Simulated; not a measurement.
# Simulated STM of V monolayer on Al(100), started ferromagnetic, part 2 of 4

Aim: Tersoff-Hamann images and vacuum spectra of V monolayer on Al(100), started ferromagnetic.

Plane-wave DFT, PBE, built-in PAW (the session's first sound run).

So far, work function, upper face (eV): step 2 (relaxation) 4.39.

In doubt: warnings of the run leave room for a lower electronic state, so energies may not be the lowest and differences between runs may mislead.

### Step 3. Band densities for the images

This step: plane-wave DFT, PBE, built-in PAW; Tersoff-Hamann images.

In the Tersoff-Hamann model the current follows the density of the states between the Fermi level and the bias, at the tip's place. That density is a faint tail, so the mesh is dense, empty bands are added and converged tightly, and narrow windows give the spectrum.

Contents of input.yaml:

```yaml
crystal:
  lattice:
    - [4.05, 0.0, 0.0]
    - [0.0, 4.05, 0.0]
    - [0.0, 0.0, 25.1]
  atoms:
    - { symbol: Al, position: [0.0, 0.0, 0.3386454183] }
    - { symbol: Al, position: [0.5, 0.5, 0.3386454183] }
    - { symbol: Al, position: [0.0, 0.5, 0.4193227092] }
    - { symbol: Al, position: [0.5, 0.0, 0.4193227092] }
    - { symbol: Al, position: [0.0, 0.0, 0.502792773] }
    - { symbol: Al, position: [0.5, 0.5, 0.502792773] }
    - { symbol: Al, position: [0.0, 0.5, 0.5879010969] }
    - { symbol: Al, position: [0.5, 0.0, 0.5879010969] }
    - { symbol: V, position: [0.0, 0.0, 0.6584680152], spin: 3.0 }
    - { symbol: V, position: [0.5, 0.5, 0.6584680152], spin: 3.0 }
magnetization:
  spin_polarized: true
kpoints:
  mp_grid: { grid: [16, 16, 1] }
hamiltonian:
  xc: pbe
scf:
  occupations: { method: fermi_dirac, width: 0.05 }
  convergence: { dr2_threshold: 1.0e-09 }
  n_extra_bands: 22
efield:
  axis: 3
  dipole_correction: true
  ramp_position: 0.97
  ramp_width: 0.06
output:
  band_densities:
    - { e_range: [-0.1, 0] }
    - { e_range: [-0.5, 0] }
    - { e_range: [-1.0, 0] }
    - { e_range: [0, 0.1] }
    - { e_range: [0, 0.5] }
    - { e_range: [0, 1.0] }
    - { e_range: [-2.0, -1.8] }
    - { e_range: [-1.8, -1.6] }
    - { e_range: [-1.6, -1.4] }
    - { e_range: [-1.4, -1.2] }
    - { e_range: [-1.2, -1.0] }
    - { e_range: [-1.0, -0.8] }
    - { e_range: [-0.8, -0.6] }
    - { e_range: [-0.6, -0.4] }
    - { e_range: [-0.4, -0.2] }
    - { e_range: [-0.2, 0.0] }
    - { e_range: [0.0, 0.2] }
    - { e_range: [0.2, 0.4] }
    - { e_range: [0.4, 0.6] }
    - { e_range: [0.6, 0.8] }
    - { e_range: [0.8, 1.0] }
    - { e_range: [1.0, 1.2] }
    - { e_range: [1.2, 1.4] }
    - { e_range: [1.4, 1.6] }
    - { e_range: [1.6, 1.8] }
    - { e_range: [1.8, 2.0] }
  band_residual_tolerance: 0.0001
  dos: { projected: true, e_range: [-5, 4] }
  write_potential: true
  write_density: true
  volumetric_format: npy
```

Command:

```
> dft run input.yaml --threads 2 --pin off --max-ram 3072MiB --backend cpu --events-out ev --progress --plain --runs-dir out
```

Numbers of over 12 decimals in the logs are rounded to 6 here.

The program printed:

```text
[...]
Crystal: 10 atoms, lattice volume = 411.703 Å³
Basis set: ecut = 420 eV, 8099 PW (Γ)
Bands: 47, of which v1, the nominal top of the filled ones, is band 25 counted from 1 (24 counted from 0)
Symmetry: 16 space group operations
k-points: 45 of 256
[...]
Starting moments: Σ|m| = 6 μB on 2 of 10 sites
[...]
SCF iter   1: F=—  HF=-10124.188913 eV  |F-HF|=—  |Δ(HF+E_count)|=         —  Δρ=4.13e-2 (↑4.13e-2 ↓3.23e-2)  dr2=1.86e1  dr2_m=4.56e0  M=2.550 μB ∫|m|=2.730 μB  β_m=0.52  ethr=3.10e-3  p=-0.000 e·Å  D=-2.85e-7 V/Å  ΔV_dip=0.00 eV  dr2_dipole=8.08e-1  V_vac-E_F(+/−)=6.71/6.71 eV  ⟨swp⟩=9.1  Hψ=22836  notcnv=0  defer=280
[...]
SCF iter  16: F=-10120.983337 eV  HF=-10120.983337 eV  |F-HF|=3.87e-10  |Δ(HF+E_count)|=  3.07e-10  Δρ=8.81e-8 (↑8.81e-8 ↓5.18e-8)  dr2=3.47e-10  dr2_m=5.39e-12  M=1.820 μB ∫|m|=1.930 μB  ethr=1.00e-12  p=-0.002 e·Å  D=-9.63e-4 V/Å  ΔV_dip=0.02 eV  dr2_dipole=1.04e-10  V_vac-E_F(+/−)=4.41/4.39 eV  ⟨swp⟩=24.3  Hψ=31082  notcnv=0
SCF 1 converged in 16 iterations: F = -10120.983337 eV  dr2 = 3.47e-10
[...]
Symmetry: 8 space group operations
[...]
SCF iter   1: F=—  HF=-10120.983337 eV  |F-HF|=—  |Δ(HF+E_count)|=         —  Δρ=8.81e-8 (↑8.81e-8 ↓5.16e-8)  dr2=3.47e-10  dr2_m=5.46e-12  M=1.820 μB ∫|m|=1.930 μB  ethr=1.00e-12  p=-0.002 e·Å  D=-9.63e-4 V/Å  ΔV_dip=0.02 eV  dr2_dipole=1.04e-10  V_vac-E_F(+/−)=4.41/4.39 eV  ⟨swp⟩=1.0  Hψ=16755  notcnv=0
efield: sawtooth ramp at fractional position 0.9700 (kept from the solve that this one continues, or follows in the run), width 0.0600; the density the first Hamiltonian is built on has a dipole p = -0.002 e·Å; the dipole correction subtracts the counter field D = -9.63e-4 V/Å, which shifts the + side's vacuum level by +0.02 eV against the − side's; the planar-averaged density in the ramp window peaks in size at 1.4e-6 e/Å³
[...]
SCF iter   2: F=—  HF=-10120.983337 eV  |F-HF|=—  |Δ(HF+E_count)|=   4.48e-8  Δρ=4.16e-6 (↑2.85e-6 ↓4.16e-6)  dr2=3.33e-6  dr2_m=2.31e-9  M=1.820 μB ∫|m|=1.930 μB  β_m=0.30  ethr=1.00e-12  p=-0.002 e·Å  D=-9.72e-4 V/Å  ΔV_dip=0.02 eV  dr2_dipole=1.72e-6  V_vac-E_F(+/−)=4.41/4.39 eV  ⟨swp⟩=4.5  Hψ=9171  notcnv=0
[...]
SCF iter   5: F=-10120.983337 eV  HF=-10120.983337 eV  |F-HF|=4.18e-11  |Δ(HF+E_count)|=   1.05e-9  Δρ=1.93e-7 (↑1.26e-7 ↓1.93e-7)  dr2=5.03e-10  dr2_m=7.31e-11  M=1.820 μB ∫|m|=1.930 μB  ethr=1.00e-12  p=-0.002 e·Å  D=-9.61e-4 V/Å  ΔV_dip=0.02 eV  dr2_dipole=9.24e-11  V_vac-E_F(+/−)=4.41/4.39 eV  ⟨swp⟩=1.1  Hψ=10085  notcnv=0
SCF 2 converged in 5 iterations: F = -10120.983337 eV  dr2 = 5.03e-10
[...]
WARN: the run takes no state from an SCF along what the orbitals of the run's state read of its open shells (or to have them read: on a GPU, or by another smearing), with 8 of the crystal's symmetry operations given up: the memory left no room for the minimisation of its SCF, so that no field was tried
the search or the solves at the SCF's close seem to have found levels that the self-consistency loop had missed (the run counts 2). By its estimate they hold under 1e-12 electrons; where the run keeps them, the occupations were computed again with them
solved again in the potential of the output density, not every published eigenvalue holds within its bar: in spin ↑, 540 eigenvalues moved, the lowest at band 0; the one that moved furthest (k=0, band 1), published at -63.466 eV, moved by 0.00016 eV, against a bar of 0.00013 eV; in spin ↓, 513 eigenvalues moved, the lowest at band 0; the one that moved furthest (k=0, band 1), published at -62.790 eV, moved by 0.00016 [...]
[...]
SCF converged after 16 iterations
Magnetization: 1.8202 μB (25.9101 up, 24.0899 down)
Absolute magnetization: 1.9308 μB (∫|ρ↑−ρ↓|, with the PAW one-centre terms)
[...]
Per-site moments (μB) at R_I (Å): [(0.013612, 1.181310), (0.013612, 1.181310), (0.00886163, 1.181310), (0.00886163, 1.181310), (0.0066242, 1.181310), (0.0066242, 1.181310), (-0.00927239, 1.109761), (-0.00927239, 1.109761), (0.675591, 1.109761), (0.675591, 1.109761)]
Free energy (F): -10120.983337 eV
[...]
Internal energy: -10120.910781 eV  (E = F + TS)
E sigma→0 (E₀):  -10120.947059 eV
Entropy (-TS):   -0.072556 eV (-7.256 meV/atom)
Fermi energy:    1.028997 eV
Dipole field:    D = -0.000972 V/Å  (p = -0.002212 e·Å, saw-weighted, corrected)
Work function:   Φ+ = 4.4119 eV   Φ− = 4.3875 eV
[...]
--- Band table (eV; the first three rows and the last of 90) ---
  k-point 0 ↑: bands = [... 21 lower, 0.2381, 0.5158, 0.5471, 0.5959, 0.5959, 1.5657, 1.7898, 1.7898, ... 18 higher]
  k-point 1 ↑: bands = [... 21 lower, 0.1266, 0.5405, 0.6042, 0.6233, 0.8322, 1.7668, 1.7862, 1.8064, ... 18 higher]
  k-point 2 ↑: bands = [... 21 lower, 0.1635, 0.5219, 0.6065, 0.7055, 1.5106, 1.6988, 1.7467, 1.8588, ... 18 higher]
  k-point 44 ↓: bands = [... 21 lower, -0.2416, -0.0582, -0.0582, 1.0556, 1.0556, 1.1227, 1.1227, 1.9592, ... 18 higher]
--- Band densities, each state counted as filled ---
  window                                       electrons  max residual (eV)  cut levels
  e_range: [-0.1, 0]                 0.375000 + 0.769531             1.4e-6           0
  e_range: [-0.5, 0]                 2.128906 + 2.027344             1.4e-6           0
  e_range: [-1, 0]                   4.566406 + 4.007812             1.4e-6           0
  e_range: [0, 0.1]                  0.343750 + 0.500000             2.2e-6           0
  e_range: [0, 0.5]                  1.875000 + 1.957031             8.3e-6           0
  e_range: [0, 1]                    4.792969 + 3.890625             4.9e-5           0
  e_range: [-2, -1.8]                0.523438 + 0.343750             1.2e-6           0
  e_range: [-1.8, -1.6]              0.578125 + 0.523438             1.1e-6           0
  e_range: [-1.6, -1.4]              0.667969 + 0.546875             1.6e-6           0
  e_range: [-1.4, -1.2]              0.832031 + 0.445312             1.1e-6           0
  e_range: [-1.2, -1]                0.730469 + 0.542969             1.2e-6           0
  e_range: [-1, -0.8]                0.703125 + 0.835938             1.0e-6           0
  e_range: [-0.8, -0.6]              0.910156 + 0.722656             1.0e-6           0
  e_range: [-0.6, -0.4]              1.710938 + 0.750000             1.4e-6           0
  e_range: [-0.4, -0.2]              0.554688 + 0.570312             1.3e-6           0
  e_range: [-0.2, 0]                 0.687500 + 1.128906             1.4e-6           0
  e_range: [0, 0.2]                  0.718750 + 0.843750             5.7e-6           0
  e_range: [0.2, 0.4]                0.718750 + 0.878906             8.3e-6           0
  e_range: [0.4, 0.6]                1.074219 + 0.722656             3.4e-5           0
  e_range: [0.6, 0.8]                1.164062 + 0.625000             3.5e-5           0
  e_range: [0.8, 1]                  1.117188 + 0.820312             4.9e-5           0
  e_range: [1, 1.2]                  0.886719 + 1.156250             2.8e-5           0
  e_range: [1.2, 1.4]                0.726562 + 1.445312             3.3e-5           0
  e_range: [1.4, 1.6]                0.500000 + 0.996094             2.9e-5           0
  e_range: [1.6, 1.8]                0.511719 + 0.789062             2.1e-5           0
  e_range: [1.8, 2]                  0.535156 + 0.753906             2.2e-5           0
```

The job ended after 7.6 min (2 threads of Arm Neoverse N1, shared host; peak memory 2 GiB).

Numbers from this step:

```yaml
energy_at_zero_smearing: -10120.9471 eV
total_moment: 1.820 μB
work_function_upper_face: 4.412 eV
work_function_lower_face: 4.388 eV
dipole_along_the_normal: -0.002212 e·Å
decay_constant_at_minus_0p1_v: 1.257 Å⁻¹
decay_constant_at_minus_0p5_v: 1.190 Å⁻¹
decay_constant_at_minus_1_v: 1.149 Å⁻¹
decay_constant_at_plus_0p1_v: 1.156 Å⁻¹
decay_constant_at_plus_0p5_v: 1.032 Å⁻¹
decay_constant_at_plus_1_v: 1.032 Å⁻¹
step_between_the_vacuum_levels: 0.02440 eV
```

Tip height over the top atom over a1 and a2. Constant current at the density 2.340e-04 e/Å^3, sample bias +0.5 V.

Ten even steps from '_' (3.466 Å) to '@' (3.523 Å), each cell a mean:
```
@@@@@@@@%%%%##**++==--::..__________..::--==++**##%%%%@@@@@@
@@@@@@@@%%%%##**++==--::::..........::::--==++**##%%%%@@@@@@
@@@@%%%%%%####**++++==----::::::::::----==++++**####%%%%%%@@
%%%%########******++++====----------====++++******########%%
******************++++++++++======++++++++++****************
++++++++++++**************************************++++++++++
----======++++******######################******++++======--
::::::----==++++**####%%%%%%%%%%%%%%%%%%####**++++==----::::
......::----==++**##%%%%%%@@@@@@@@@@%%%%%%##**++==----::....
____....::--==++**##%%%%@@@@@@@@@@@@@@%%%%##**++==--::....__
______..::--==++**##%%%%@@@@@@@@@@@@@@%%%%##**++==--::..____
______..::--==++**##%%%%@@@@@@@@@@@@@@%%%%##**++==--::..____
......::::--==++**##%%%%@@@@@@@@@@@@@@%%%%##**++==--::::....
::::::----==++++**####%%%%%%@@@@@@%%%%%%####**++++==----::::
------====++++******########%%%%%%########******++++====----
====++++++++++**********************************++++++++++==
********************++++++++++++++++++++++******************
############******++++======------======++++******##########
%%%%%%%%%%####**++++==----::::::::::----==++++**####%%%%%%%%
@@@@@@%%%%%%##**++==----::..........::----==++**##%%%%%%@@@@
@@@@@@@@%%%%##**++==--::....______....::--==++**##%%%%@@@@@@
@@@@@@@@%%%%##**++==--::..__________..::--==++**##%%%%@@@@@@
```
Columns: a1 from 0 to 0.967; rows upwards: a2 from 0 to 0.967.

Tip height over the top atom over a1 and a2. Constant current at the density 1.371e-04 e/Å^3, sample bias -0.5 V, tip polarisation 0.4 along the up spin.

Values in Å, 12 rows by 16 columns, each cell a mean:
```
3.474 3.477 3.483 3.492 3.502 3.512 3.520 3.525 3.526 3.523 3.516 3.508 3.498 3.488 3.480 3.475
3.482 3.484 3.488 3.494 3.501 3.508 3.513 3.517 3.518 3.515 3.511 3.505 3.498 3.491 3.486 3.483
3.496 3.496 3.497 3.498 3.499 3.501 3.503 3.504 3.504 3.504 3.502 3.500 3.499 3.497 3.496 3.496
3.510 3.508 3.506 3.502 3.498 3.495 3.492 3.491 3.490 3.491 3.493 3.496 3.500 3.504 3.507 3.509
3.522 3.519 3.513 3.506 3.498 3.490 3.483 3.479 3.478 3.481 3.486 3.493 3.501 3.510 3.516 3.521
3.527 3.524 3.517 3.508 3.497 3.487 3.479 3.474 3.472 3.475 3.482 3.492 3.503 3.513 3.521 3.526
3.526 3.523 3.516 3.508 3.498 3.488 3.480 3.475 3.474 3.477 3.483 3.492 3.502 3.512 3.520 3.525
3.518 3.515 3.511 3.505 3.498 3.491 3.486 3.483 3.482 3.484 3.488 3.494 3.501 3.508 3.513 3.517
3.504 3.504 3.502 3.500 3.499 3.497 3.496 3.496 3.496 3.496 3.497 3.498 3.499 3.501 3.503 3.504
3.490 3.491 3.493 3.496 3.500 3.504 3.507 3.509 3.510 3.508 3.506 3.502 3.498 3.495 3.492 3.491
3.478 3.481 3.486 3.493 3.501 3.510 3.516 3.521 3.522 3.519 3.513 3.506 3.498 3.490 3.483 3.479
3.472 3.475 3.482 3.492 3.503 3.513 3.521 3.526 3.527 3.524 3.517 3.508 3.497 3.487 3.479 3.474
```
Columns: a1 from 0 to 0.967; rows upwards: a2 from 0 to 0.967.

Tip height over the top atom over a1 and a2. Constant current at the density 3.898e-04 e/Å^3, sample bias -1 V.

Values in Å, 12 rows by 16 columns, each cell a mean:
```
3.480 3.483 3.488 3.495 3.502 3.508 3.514 3.517 3.517 3.515 3.511 3.505 3.498 3.491 3.485 3.481
3.487 3.489 3.492 3.496 3.501 3.506 3.510 3.512 3.512 3.511 3.508 3.504 3.499 3.494 3.490 3.487
3.497 3.497 3.498 3.499 3.501 3.501 3.502 3.503 3.503 3.503 3.502 3.501 3.500 3.499 3.498 3.497
3.507 3.506 3.504 3.502 3.500 3.497 3.495 3.493 3.493 3.494 3.496 3.498 3.501 3.503 3.505 3.507
3.515 3.513 3.510 3.505 3.499 3.493 3.488 3.484 3.484 3.486 3.490 3.495 3.502 3.507 3.512 3.514
3.518 3.516 3.512 3.506 3.498 3.491 3.484 3.480 3.479 3.482 3.487 3.494 3.502 3.509 3.514 3.518
3.517 3.515 3.511 3.505 3.498 3.491 3.485 3.481 3.480 3.483 3.488 3.495 3.502 3.508 3.514 3.517
3.512 3.511 3.508 3.504 3.499 3.494 3.490 3.487 3.487 3.489 3.492 3.496 3.501 3.506 3.510 3.512
3.503 3.503 3.502 3.501 3.500 3.499 3.498 3.497 3.497 3.497 3.498 3.499 3.501 3.501 3.502 3.503
3.493 3.494 3.496 3.498 3.501 3.503 3.505 3.507 3.507 3.506 3.504 3.502 3.500 3.497 3.495 3.493
3.484 3.486 3.490 3.495 3.502 3.507 3.512 3.514 3.515 3.513 3.510 3.505 3.499 3.493 3.488 3.484
3.479 3.482 3.487 3.494 3.502 3.509 3.514 3.518 3.518 3.516 3.512 3.506 3.498 3.491 3.484 3.480
```
Columns: a1 from 0 to 0.967; rows upwards: a2 from 0 to 0.967.

Tip height over the top atom over a1 and a2. Constant current at the density 4.621e-04 e/Å^3, sample bias -1 V, tip polarisation 0.4 along the up spin.

Values in Å, 12 rows by 16 columns, each cell a mean:
```
3.492 3.493 3.495 3.497 3.501 3.504 3.506 3.508 3.509 3.507 3.505 3.502 3.499 3.496 3.494 3.492
3.495 3.495 3.496 3.498 3.500 3.503 3.504 3.505 3.506 3.505 3.504 3.501 3.499 3.497 3.496 3.495
3.499 3.499 3.499 3.499 3.500 3.500 3.501 3.501 3.501 3.501 3.501 3.500 3.500 3.499 3.499 3.499
3.503 3.503 3.502 3.501 3.499 3.498 3.498 3.497 3.497 3.497 3.498 3.499 3.500 3.501 3.502 3.503
3.507 3.506 3.505 3.502 3.499 3.497 3.495 3.493 3.493 3.494 3.496 3.498 3.500 3.503 3.505 3.507
3.509 3.508 3.506 3.503 3.499 3.496 3.493 3.492 3.491 3.492 3.495 3.497 3.501 3.504 3.507 3.509
3.509 3.507 3.505 3.502 3.499 3.496 3.494 3.492 3.492 3.493 3.495 3.497 3.501 3.504 3.506 3.508
3.506 3.505 3.504 3.501 3.499 3.497 3.496 3.495 3.495 3.495 3.496 3.498 3.500 3.503 3.504 3.505
3.501 3.501 3.501 3.500 3.500 3.499 3.499 3.499 3.499 3.499 3.499 3.499 3.500 3.500 3.501 3.501
3.497 3.497 3.498 3.499 3.500 3.501 3.502 3.503 3.503 3.503 3.502 3.501 3.499 3.498 3.498 3.497
3.493 3.494 3.496 3.498 3.500 3.503 3.505 3.507 3.507 3.506 3.505 3.502 3.499 3.497 3.495 3.493
3.491 3.492 3.495 3.497 3.501 3.504 3.507 3.509 3.509 3.508 3.506 3.503 3.499 3.496 3.493 3.492
```
Columns: a1 from 0 to 0.967; rows upwards: a2 from 0 to 0.967.

Density over a1 and a2. Constant height 3.5 Å over the top atom, sample bias -0.1 V, tip polarisation 0.4 along the up spin.

Ten even steps from '_' (1.69 × 1e-5 e/Å³) to '@' (2.43 × 1e-5 e/Å³), each cell a mean:
```
______....::--==++**##%%@@@@@@@@@@@@@@%%##**++==--::....____
____....::----==++**##%%%%@@@@@@@@@@%%%%##**++==----::....__
......::::--====++****####%%%%%%%%%%####****++====--::::....
::--------====++++++******##########******++++++====--------
==============++++++++++++**********++++++++++++============
++++++++++++++++++++++==================++++++++++++++++++++
####********++++++====------------------====++++++********##
%%%%######****++====----::::::::::::::----====++****######%%
@@@@%%%%####**++==----::......__......::----==++**####%%%%@@
@@@@@@%%%%##**++==--::....__________....::--==++**##%%%%@@@@
@@@@@@@@%%##**++==--::....__________....::--==++**##%%@@@@@@
@@@@@@@@%%##**++==--::....__________....::--==++**##%%@@@@@@
@@@@@@%%%%##**++==----::....______....::----==++**##%%%%@@@@
%%%%%%####****++====--::::..........::::--====++****####%%%%
######******++++++====--------::--------====++++++******####
******++++++++++++==========================++++++++++++****
==========++++++++++++++++++++++++++++++++++++++++++========
----------====++++++********######********++++++====--------
::::::::----====++****######%%%%%%######****++====----::::::
__......::----==++**####%%%%@@@@@@%%%%####**++==----::......
______....::--==++**##%%%%@@@@@@@@@@%%%%##**++==--::....____
______....::--==++**##%%@@@@@@@@@@@@@@%%##**++==--::....____
```
Columns: a1 from 0 to 0.967; rows upwards: a2 from 0 to 0.967.

(Part 2 of 4 ends here.)

[Logs are printed without paths, hosts, clocks, repeated set-up lines and the standing remarks that a program may print on its own settings, such as how far it seeks lower states.]

[Hosts, paths, dates, database ids (printed as entryN), source tags and the programs' standing remarks are cut or masked in the printed files.]
